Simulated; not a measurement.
# linear Na chain: period, moment and channels by functional

Aim: how far do the period, the moment and the conductance of the linear Na chain depend on the functional, the datasets and spin-orbit coupling, and at what cost?

Program: an electronic-structure code. Level of theory: DFT PBE, plane waves, PAW; relaxation of a chain's period, in the first sound run; inputs show where later runs differ. Results are calculated unless marked as measured.

### 1. Starting point

The cell holds 1 atom: 1 Na. Its edges and angles: a = 12.000 Å, b = 12.000 Å, c = 3.088 Å, α = 90.0°, β = 90.0°, γ = 90.0°. Vacuum lies along a and b. The structure's axis is c.

Coordinates:

```cif
data_structure
_symmetry_space_group_name_H-M 'P 1'
_symmetry_Int_Tables_number 1
_cell_length_a 12.0000
_cell_length_b 12.0000
_cell_length_c 3.0876
_cell_angle_alpha 90.000
_cell_angle_beta 90.000
_cell_angle_gamma 90.000
_cell_volume 444.61
loop_
_atom_site_label
_atom_site_type_symbol
_atom_site_fract_x
_atom_site_fract_y
_atom_site_fract_z
_atom_site_occupancy
Na1 Na 0.50000 0.50000 0.00000 1
```

### 2. Relaxation of atoms and period, level PBE, cutoff 420 eV

Band widths follow the bond lengths, so the chain is relaxed first. The atoms and the third cell vector are free; the box across stays fixed as vacuum. Moments are seeded so that a magnetic state can form if it lies lower. A Fermi-Dirac smearing is set since the result may be a metal. The pressure printed is a third of the stress's trace over the whole box, vacuum included; only the stress along the axis is relaxed.

input.yaml

```yaml
crystal:
  lattice:
    - [12.0, 0.0, 0.0]
    - [0.0, 12.0, 0.0]
    - [0.0, 0.0, 3.0876]
  atoms:
    - { symbol: Na, position: [0.5, 0.5, 0.0], spin: 0.5 }
magnetization:
  spin_polarized: true
kpoints:
  mp_grid: { grid: [1, 1, 26] }
scf:
  occupations: { method: fermi_dirac, width: 0.05 }
hamiltonian:
  xc: pbe
relax:
  cell: { fix: [a, b, alpha, beta, gamma] }
  max_steps: 60
```

Run with:

```console
$ dft run input.yaml --threads 4 --pin off --max-ram 16384MiB --backend cpu --events-out ev --progress --plain --runs-dir out
```

Numbers of over 12 decimals in the logs are rounded to 6 here.

Output:

```text
Engine: dft, aarch64-unknown-linux-gnu
Pseudopotentials: kind: paw
Pseudopotential: Na, paw, valence charge 9, recommended cutoff 420 eV (normal), Na.paw
Functional definition: PBE
  parameter kappa = 0.804
  parameter beta = 0.066725
  exchange = pbe_x(kappa = kappa, mu = beta*pi^2/3)
  correlation = pbe_c(beta = beta)
Crystal: 1 atoms, lattice volume = 444.614 Å³
Basis set: ecut = 420 eV, 8691 PW (Γ), exchange–correlation on 162×162×48 points (8 copies of the dense FFT grid, shifted against one another)
Bands: 9, of which v1, the nominal top of the filled ones, is band 5 counted from 1 (4 counted from 0)
Symmetry: 16 space group operations
Space group: P4/mmm (ITA 123), of the structure as read, at distance tolerance 7.6e-5 Å
Magnetic group: BNS 123.339 (UNI 999), of the structure as read, at distance tolerance 7.6e-5 Å
k-points: 14 of 26
Non-local potential: Na, projectors of the file, l = 0: 3, l = 1: 2, l = 2: 1
PAW form: soft (Blöchl's): semilocal exchange-correlation on the pseudo side does not see the compensation charge
PAW one-centre angular grid: Na, 110 points (default); XC on 64 Gauss nodes
Initial density: superposition of atomic densities (neutral atoms: chi_scale 0, normalization atom)
Starting moments: Σ|m| = 0.5 μB on 1 of 1 site
Initial wavefunctions: pseudopotential atomic-orbital guess
Functional: x = pbe(κ = 0.804, μ = 0.219515), c = pbe(β = 0.066725)
iter 1 solved again at ethr=2.89e-4 eV; its pass at ethr=3.10e-3 eV (dr2=2.60e-2 eV) is discarded
SCF iter   1: F=—  HF=-1485.703631 eV  |F-HF|=—  |Δ(HF+E_count)|=         —  Δρ=1.04e-2 (↑1.04e-2 ↓9.96e-3)  dr2=2.69e-2  dr2_m=4.23e-1  M=0.016 μB ∫|m|=0.032 μB  β_m=0.30  ethr=2.89e-4  ⟨swp⟩=1.0  Hψ=2474  notcnv=0
preconditioner: auto → Resta (q_TF=auto, 1.424 Å⁻¹)  ε∞=1.2  [insulator: Δε(μ)=0.199 eV  Ē_g=3.855 eV  σ=0.050 eV  W_gap=0.76  n_scr=20 (ndim 8)  ℏωp=1.8 eV  f_vac=0.742  D(μ)=0.38/eV (n_scr^D=0)  ε∞_Penn≈1.2  vacuum switching on, ρ_ref=1.1e-3 e/Å³]
spin=Collinear: Resta preconditioning applied to the charge; magnetization (m = ρ↑ − ρ↓) channel mixes plain (no charge-response kernel on spin).
SCF iter   2: F=—  HF=-1485.752516 eV  |F-HF|=—  |Δ(HF+E_count)|=   4.89e-2  Δρ=7.39e-3 (↑7.39e-3 ↓7.13e-3)  dr2=1.37e-2  dr2_m=2.14e-1  M=0.011 μB ∫|m|=0.024 μB  β_m=0.30  ethr=2.89e-4  ⟨swp⟩=2.0  Hψ=332  notcnv=0
SCF iter   3: F=—  HF=-1485.777860 eV  |F-HF|=—  |Δ(HF+E_count)|=   2.53e-2  Δρ=5.24e-3 (↑5.09e-3 ↓5.24e-3)  dr2=7.16e-5  dr2_m=1.09e-1  M=0.008 μB ∫|m|=0.017 μB  β_m=0.30  ethr=1.53e-4  ⟨swp⟩=3.0  Hψ=452  notcnv=0
SCF iter   4: F=—  HF=-1485.790208 eV  |F-HF|=—  |Δ(HF+E_count)|=   1.23e-2  Δρ=3.71e-3 (↑3.65e-3 ↓3.71e-3)  dr2=2.00e-5  dr2_m=5.52e-2  M=0.006 μB ∫|m|=0.012 μB  β_m=0.30  ethr=7.96e-7  ⟨swp⟩=2.0  Hψ=423  notcnv=0
SCF iter   5: F=—  HF=-1485.796404 eV  |F-HF|=—  |Δ(HF+E_count)|=   6.20e-3  Δρ=2.63e-3 (↑2.63e-3 ↓2.62e-3)  dr2=2.16e-6  dr2_m=2.80e-2  M=0.004 μB ∫|m|=0.009 μB  β_m=0.30  ethr=2.22e-7  ⟨swp⟩=2.0  Hψ=484  notcnv=0
SCF iter   6: F=—  HF=-1485.799498 eV  |F-HF|=—  |Δ(HF+E_count)|=   3.09e-3  Δρ=1.87e-3 (↑1.87e-3 ↓1.87e-3)  dr2=3.77e-8  dr2_m=1.43e-2  M=0.003 μB ∫|m|=0.007 μB  β_m=0.30  ethr=2.40e-8  ⟨swp⟩=2.3  Hψ=492  notcnv=0
Mixer restart at iter 6: flushing history
spin-set hold released at iteration 6 (site moments contracting): the magnetisation degrees of freedom join the quasi-Newton model from the next iteration; the mixer history was flushed
SCF iter   7: F=—  HF=-1485.801078 eV  |F-HF|=—  |Δ(HF+E_count)|=   1.58e-3  Δρ=1.34e-3 (↑1.33e-3 ↓1.34e-3)  dr2=2.19e-8  dr2_m=7.27e-3  M=0.002 μB ∫|m|=0.005 μB  β_m=0.65  ethr=4.19e-10  ⟨swp⟩=3.0  Hψ=556  notcnv=0
SCF iter   8: F=—  HF=-1485.802716 eV  |F-HF|=—  |Δ(HF+E_count)|=   1.64e-3  Δρ=1.48e-5 (↑1.48e-5 ↓1.47e-5)  dr2=1.54e-9  dr2_m=8.86e-7  M=0.000 μB ∫|m|=0.000 μB  β_m=0.82  ethr=2.43e-10  ⟨swp⟩=3.5  Hψ=653  notcnv=0
SCF iter   9: F=—  HF=-1485.802723 eV  |F-HF|=—  |Δ(HF+E_count)|=   6.71e-6  Δρ=3.55e-6 (↑3.36e-6 ↓3.55e-6)  dr2=3.82e-10  dr2_m=4.85e-8  M=0.000 μB ∫|m|=0.000 μB  β_m=0.91  ethr=1.71e-11  ⟨swp⟩=4.0  Hψ=648  notcnv=0
SCF iter  10: F=—  HF=-1485.802723 eV  |F-HF|=—  |Δ(HF+E_count)|=   1.36e-7  Δρ=3.38e-7 (↑3.38e-7 ↓2.87e-7)  dr2=4.56e-10  dr2_m=1.48e-10  M=0.000 μB ∫|m|=0.000 μB  β_m=0.81  ethr=4.25e-12  ⟨swp⟩=3.5  Hψ=632  notcnv=0
SCF iter  11: F=—  HF=-1485.802723 eV  |F-HF|=—  |Δ(HF+E_count)|=   1.03e-9  Δρ=1.32e-7 (↑1.18e-7 ↓1.32e-7)  dr2=1.05e-11  dr2_m=5.91e-11  M=0.000 μB ∫|m|=0.000 μB  β_m=0.90  ethr=4.25e-12  ⟨swp⟩=3.0  Hψ=575  notcnv=0
SCF iter  12: F=-1485.802723 eV  HF=-1485.802723 eV  |F-HF|=4.18e-11  |Δ(HF+E_count)|=   1.08e-9  Δρ=2.20e-8 (↑2.20e-8 ↓1.81e-8)  dr2=7.05e-13  dr2_m=1.63e-12  M=0.000 μB ∫|m|=0.000 μB  ethr=1.00e-12  ⟨swp⟩=2.5  Hψ=506  notcnv=0
WARN: the starting moments were not kept: the SCF closed with an absolute magnetisation of 1.7e-6 μB, where they sum to 0.5 μB in size (1 site). That is at most 0.1 of that sum. Measured as dr2_m measures the in/out step, that magnetisation stands 3.0e-13 eV from none, at or under the dr2_threshold of 1.0e-7 eV: it is no larger than a step whose dr2_m would equal this threshold. The system may hold no moment; this SC [...]
SCF 1 converged in 12 iterations: F = -1485.802723 eV  dr2 = 7.05e-13
  greatest PAW one-centre occupation: 0.999 electrons in one spin orbital (limit 2), on the Na atom at site 0 (counted from 0), in its partial waves of l = 0
relax step   1: F+E_penalty+E_count = -1485.80272313 eV  Δ(F+E_penalty+E_count) = +0.000e0 eV  max|allowed force component| = 0.000e0 eV/Å  Δτ_max = 0.0000 Å  P = +0.064 GPa  Ω = 444.614 Å³  fix = [a, b, alpha, beta, gamma]  reactions: a -0.003, b -0.003 GPa  (12 SCF iters, dr2 threshold 1.00e-7 eV, accepted)
Crystal: 1 atoms, lattice volume = 447.269 Å³
Basis set: ecut = 420 eV, 8739 PW (Γ), exchange–correlation on 162×162×48 points (8 copies of the dense FFT grid, shifted against one another)
Initial density: handed on by an earlier stage of this run
Starting moments: Σ|m| = 0.5 μB on 1 of 1 site; this step starts from the density that it was given
Initial wavefunctions: those handed on with the density
iter 1 solved again at ethr=9.25e-8 eV; its pass at ethr=3.10e-3 eV (dr2=8.32e-6 eV) is discarded
SCF iter   1: F=—  HF=-1485.805847 eV  |F-HF|=—  |Δ(HF+E_count)|=         —  Δρ=5.89e-5 (↑5.89e-5 ↓5.36e-5)  dr2=2.21e-6  dr2_m=1.28e-5  M=-0.000 μB ∫|m|=0.000 μB  β_m=0.30  ethr=9.25e-8  ⟨swp⟩=2.9  Hψ=2265  notcnv=0
[...]
relax step   4: F+E_penalty+E_count = -1485.82265978 eV  Δ(F+E_penalty+E_count) = -1.549e-3 eV  max|allowed force component| = 0.000e0 eV/Å  Δτ_max = 0.0000 Å  P = +0.000 GPa  Ω = 477.478 Å³  energy of the carried Pulay correction = -2.430e-5 eV  fix = [a, b, alpha, beta, gamma]  reactions: a -0.004, b -0.004 GPa  (6 SCF iters, dr2 threshold 6.49e-9 eV, accepted)
Initial wavefunctions: pseudopotential atomic-orbital guess (no wavefunctions were taken with the density)
iter 1 solved again at ethr=6.26e-7 eV; its pass at ethr=3.10e-3 eV (dr2=5.63e-5 eV) is discarded
SCF iter   1: F=—  HF=-1485.811540 eV  |F-HF|=—  |Δ(HF+E_count)|=         —  Δρ=6.30e-5 (↑6.30e-5 ↓6.30e-5)  dr2=2.53e-5  dr2_m=6.90e-12  M=-0.000 μB ∫|m|=0.000 μB  β_m=0.30  ethr=6.26e-7  ⟨swp⟩=3.1  Hψ=2684  notcnv=0
preconditioner: auto → Resta (q_TF=auto, 1.407 Å⁻¹)  ε∞=1.2  [insulator: Δε(μ)=0.264 eV  Ē_g=3.479 eV  σ=0.050 eV  W_gap=0.87  n_scr=20 (ndim 8)  ℏωp=1.7 eV  f_vac=0.767  D(μ)=0.39/eV (n_scr^D=0)  ε∞_Penn≈1.2  vacuum switching on, ρ_ref=8.8e-4 e/Å³]
spin=Collinear: Resta preconditioning applied to the charge; magnetization (m = ρ↑ − ρ↓) channel mixes plain (no charge-response kernel on spin).
SCF iter   2: F=—  HF=-1485.815645 eV  |F-HF|=—  |Δ(HF+E_count)|=   4.10e-3  Δρ=4.36e-5 (↑4.36e-5 ↓4.36e-5)  dr2=2.65e-6  dr2_m=4.15e-12  M=-0.000 μB ∫|m|=0.000 μB  β_m=0.37  ethr=2.81e-7  ⟨swp⟩=2.1  Hψ=356  notcnv=0
SCF iter   3: F=—  HF=-1485.820131 eV  |F-HF|=—  |Δ(HF+E_count)|=   4.49e-3  Δρ=2.30e-5 (↑2.30e-5 ↓2.30e-5)  dr2=1.94e-6  dr2_m=1.72e-12  M=-0.000 μB ∫|m|=0.000 μB  β_m=0.68  ethr=2.94e-8  ⟨swp⟩=2.8  Hψ=398  notcnv=0
SCF iter   4: F=—  HF=-1485.822455 eV  |F-HF|=—  |Δ(HF+E_count)|=   2.32e-3  Δρ=8.19e-6 (↑8.19e-6 ↓8.19e-6)  dr2=1.43e-6  dr2_m=4.57e-13  M=-0.000 μB ∫|m|=0.000 μB  β_m=0.84  ethr=2.16e-8  ⟨swp⟩=2.5  Hψ=370  notcnv=0
SCF iter   5: F=—  HF=-1485.822723 eV  |F-HF|=—  |Δ(HF+E_count)|=   2.67e-4  Δρ=1.95e-6 (↑1.95e-6 ↓1.95e-6)  dr2=1.21e-7  dr2_m=3.16e-14  M=-0.000 μB ∫|m|=0.000 μB  β_m=0.74  ethr=1.59e-8  ⟨swp⟩=1.9  Hψ=350  notcnv=0
SCF iter   6: F=—  HF=-1485.822727 eV  |F-HF|=—  |Δ(HF+E_count)|=   4.34e-6  Δρ=5.24e-7 (↑5.24e-7 ↓5.23e-7)  dr2=1.47e-8  dr2_m=7.12e-15  M=-0.000 μB ∫|m|=0.000 μB  β_m=0.87  ethr=1.35e-9  ⟨swp⟩=2.1  Hψ=354  notcnv=0
SCF iter   7: F=—  HF=-1485.822728 eV  |F-HF|=—  |Δ(HF+E_count)|=   9.96e-7  Δρ=1.12e-7 (↑1.12e-7 ↓1.12e-7)  dr2=1.68e-9  dr2_m=2.40e-15  M=-0.000 μB ∫|m|=0.000 μB  β_m=0.82  ethr=1.63e-10  ⟨swp⟩=1.9  Hψ=350  notcnv=0
SCF iter   8: F=—  HF=-1485.822728 eV  |F-HF|=—  |Δ(HF+E_count)|=   9.06e-9  Δρ=5.67e-8 (↑5.66e-8 ↓5.67e-8)  dr2=5.04e-10  dr2_m=5.64e-16  M=-0.000 μB ∫|m|=0.000 μB  β_m=0.91  ethr=1.86e-11  ⟨swp⟩=1.6  Hψ=270  notcnv=0
SCF iter   9: F=—  HF=-1485.822761 eV  |F-HF|=—  |Δ(HF+E_count)|=   3.27e-5  Δρ=2.91e-7 (↑2.91e-7 ↓2.91e-7)  dr2=1.58e-9  dr2_m=2.26e-16  M=-0.000 μB ∫|m|=0.000 μB  β_m=0.91  ethr=5.60e-12  ⟨swp⟩=3.3  Hψ=500  notcnv=0
SCF iter  10: F=—  HF=-1485.822761 eV  |F-HF|=—  |Δ(HF+E_count)|=  8.39e-10  Δρ=2.87e-7 (↑2.87e-7 ↓2.87e-7)  dr2=1.55e-9  dr2_m=3.55e-16  M=-0.000 μB ∫|m|=0.000 μB  β_m=0.73  ethr=5.60e-12  ⟨swp⟩=1.0  Hψ=252  notcnv=0
SCF iter  11: F=—  HF=-1485.822761 eV  |F-HF|=—  |Δ(HF+E_count)|=   1.47e-9  Δρ=2.83e-7 (↑2.83e-7 ↓2.83e-7)  dr2=1.59e-9  dr2_m=4.81e-16  M=-0.000 μB ∫|m|=0.000 μB  β_m=0.59  ethr=5.60e-12  ⟨swp⟩=1.5  Hψ=266  notcnv=0
SCF iter  12: F=—  HF=-1485.822761 eV  |F-HF|=—  |Δ(HF+E_count)|=   2.11e-8  Δρ=2.03e-7 (↑2.03e-7 ↓2.03e-7)  dr2=1.03e-9  dr2_m=1.73e-14  M=-0.000 μB ∫|m|=0.000 μB  β_m=0.79  ethr=5.60e-12  ⟨swp⟩=1.6  Hψ=270  notcnv=0
SCF iter  13: F=—  HF=-1485.822761 eV  |F-HF|=—  |Δ(HF+E_count)|=   1.46e-8  Δρ=2.59e-7 (↑2.59e-7 ↓2.59e-7)  dr2=1.33e-9  dr2_m=3.97e-16  M=-0.000 μB ∫|m|=0.000 μB  β_m=0.77  ethr=5.60e-12  ⟨swp⟩=1.6  Hψ=270  notcnv=0
SCF iter  14: F=—  HF=-1485.822761 eV  |F-HF|=—  |Δ(HF+E_count)|=   1.49e-8  Δρ=1.97e-7 (↑1.97e-7 ↓1.97e-7)  dr2=8.24e-10  dr2_m=2.77e-15  M=-0.000 μB ∫|m|=0.000 μB  β_m=0.88  ethr=5.60e-12  ⟨swp⟩=1.6  Hψ=270  notcnv=0
SCF iter  15: F=—  HF=-1485.822761 eV  |F-HF|=—  |Δ(HF+E_count)|=   1.98e-8  Δρ=2.72e-8 (↑2.72e-8 ↓2.72e-8)  dr2=1.65e-11  dr2_m=3.10e-15  M=-0.000 μB ∫|m|=0.000 μB  β_m=0.94  ethr=5.60e-12  ⟨swp⟩=1.9  Hψ=276  notcnv=0
SCF iter  16: F=-1485.822761 eV  HF=-1485.822761 eV  |F-HF|=6.82e-13  |Δ(HF+E_count)|=  4.09e-10  Δρ=3.79e-10 (↑3.79e-10 ↓3.69e-10)  dr2=4.47e-15  dr2_m=3.99e-17  M=-0.000 μB ∫|m|=0.000 μB  ethr=1.00e-12  ⟨swp⟩=4.9  Hψ=692  notcnv=0
the starting moments were not kept: the SCF closed with an absolute magnetisation of 1.8e-9 μB, where they sum to 0.5 μB in size (1 site). That is at most 0.1 of that sum. Measured as dr2_m measures the in/out step, that magnetisation stands 2.8e-19 eV from none, at or under the dr2_threshold of 1.0e-11 eV: it is no larger than a step whose dr2_m would equal this threshold.
SCF 5 converged in 16 iterations: F = -1485.822761 eV  dr2 = 4.47e-15
relax step   5: F+E_penalty+E_count = -1485.82276075 eV  Δ(F+E_penalty+E_count) = -1.010e-4 eV  max|allowed force component| = 0.000e0 eV/Å  Δτ_max = 0.0000 Å  P = +0.001 GPa  Ω = 477.478 Å³  fix = [a, b, alpha, beta, gamma]  reactions: a -0.003, b -0.003 GPa  stress off target by 9.92e-3 GPa on what of the cell is left free  SCF on the basis re-selected at this cell (its energy is not comparable with the rows above)  (16 SCF iters)
basis re-selected at this cell: Δ(F+E_penalty+E_count) = -1.010e-4 eV, ΔP = +0.001 GPa vs the last step (what re-selecting the basis moved, of the pressure what is left beyond the Pulay correction that the steps carried, after the strain that the cell walked since its last selection, with what the two solves' SCF thresholds leave and, on support functions, any second-order correction that the steps lacked; it is no measure of the basis error at this ecutwfc). This SCF's stress stands 9.92e-3 GPa from its target on what of the cell is left free (relax.cell.stress_tol is 5.00e-2 GPa) and its largest allowed force component is 0.00e0 eV/Å (relax.f_tol is 1.00e-2 eV/Å): [rest of the remark cut]
SCF converged after 16 iterations
Magnetization: -0.0000 μB (4.5000 up, 4.5000 down)
Absolute magnetization: 0.0000 μB (∫|ρ↑−ρ↓|, with the PAW one-centre terms)
Spin contamination: 0.0000 ħ² per cell (⟨S²⟩ above its minimum at these occupations)
Per-site moments (μB) at R_I (Å): [(-1.1735842263735967e-10, 1.367775)]
Free energy (F): -1485.822761 eV
Harris-Foulkes:  -1485.822761 eV  (|F-HF|=6.82e-13)
Internal energy: -1485.818930 eV  (E = F + TS)
E sigma→0 (E₀):  -1485.820845 eV
Entropy (-TS):   -0.003831 eV (-3.831 meV/atom)
Fermi energy:    -2.591020 eV
--- Per-component energies (eV) ---
  E_band       = -282.768794
  E_kinetic    = 119.779866
  E_local      = -2311.761306  (includes V_loc(G=0)·N_el)
  E_nonlocal   = 115.091657
  E_hartree    = 941.264155
  E_xc         = -37.624436
  E_vxc        = -48.299036  (∫ρ·V_xc dr)
  E_paw        = -263.230236  (= ΣΔE_a)
  E_vpaw       = -40.108253  (= ΣTr[D̂ρ^β])
  E_aug_tail   = -0.000031  (compensation charges beyond the density's cutoff)
  E_ewald      = -49.338598
  E_smearing   = -0.003831  (= −TS)
  E_closure    = -0.000000  (closes the sum)
  Σ components = -1485.822761   (vs F -1485.822761, Δ=0.00e0)
--- Forces (eV/Å), atoms counted from 1 ---
  atom   1  Na     0.00000000     0.00000000     0.00000000
  max |Σ_I F_I| component: 1.77e-28 eV/Å
--- Stress (GPa, compression-positive) ---
       -0.003444       0.000000       0.000000
        0.000000      -0.003444       0.000000
        0.000000       0.000000       0.009921
  P = ⅓ Tr σ = 0.0010 GPa (0.010 kbar)
--- Relaxed structure (4 steps of the walk, 4 accepted, 1 SCFs on fresh bases) ---
  F+E_penalty+E_count = -1485.82276075 eV   max|allowed force component| = 0.000e0 eV/Å   (the final SCF, on the basis selected at the relaxed cell)
  cell:  # Å, volume = 477.4778 Å³
    - [12.0, 0.0, 0.0]
    - [0.0, 12.0, 0.0]
    - [0.0, 0.0, 3.315818]
  atoms:
    - { symbol: Na, position: [0.5, 0.5, 0.0] }
```

Elapsed: 12 s, on 4 threads of Arm Neoverse V1, shared host; peak memory 0.63 GiB; 47 s of CPU time.

The steps of the relaxation:

| step | energy less that of the first step (eV) | largest force component (eV/Å) | pressure (GPa) | volume (Å³) |
| --- | --- | --- | --- | --- |
| 1 | 0.0000 | 0.0000 | 0.06 | 444.61 |
| 2 | -0.0031 | 0.0000 | 0.06 | 447.27 |
| 3 | -0.0184 | 0.0000 | 0.01 | 468.94 |
| 4 | -0.0199 | 0.0000 | 0.00 | 477.48 |
| 5* | -0.0200 | 0.0000 | 0.00 | 477.48 |

Relaxation steps marked * repeat the geometry before them on a plane-wave basis chosen anew for their cell, so energy and pressure can jump there.

| cell as run | before | after | change |
| --- | --- | --- | --- |
| c (Å) | 3.088 | 3.316 | +7.4 % |

The relaxed structure:

```xyz
1
Lattice="12.0000 0.0000 0.0000 0.0000 12.0000 0.0000 0.0000 0.0000 3.3158" Properties=species:S:1:pos:R:3
Na    6.0000    6.0000    0.0000
```

This step gave:

```yaml
energy_at_zero_smearing: -1485.8208 eV
cell_length_along_the_wire: 3.316 Å
```

The cell's length comes to 3.316 Å with no moment.

(Continued in part 2 of 3.)

[Logs are printed without paths, hosts, clocks, repeated set-up lines and the standing remarks that a program may print on its own settings, such as how far it seeks lower states.]

[Hosts, paths, dates, database ids (printed as entryN), source tags and the programs' standing remarks are cut or masked in the printed files.]
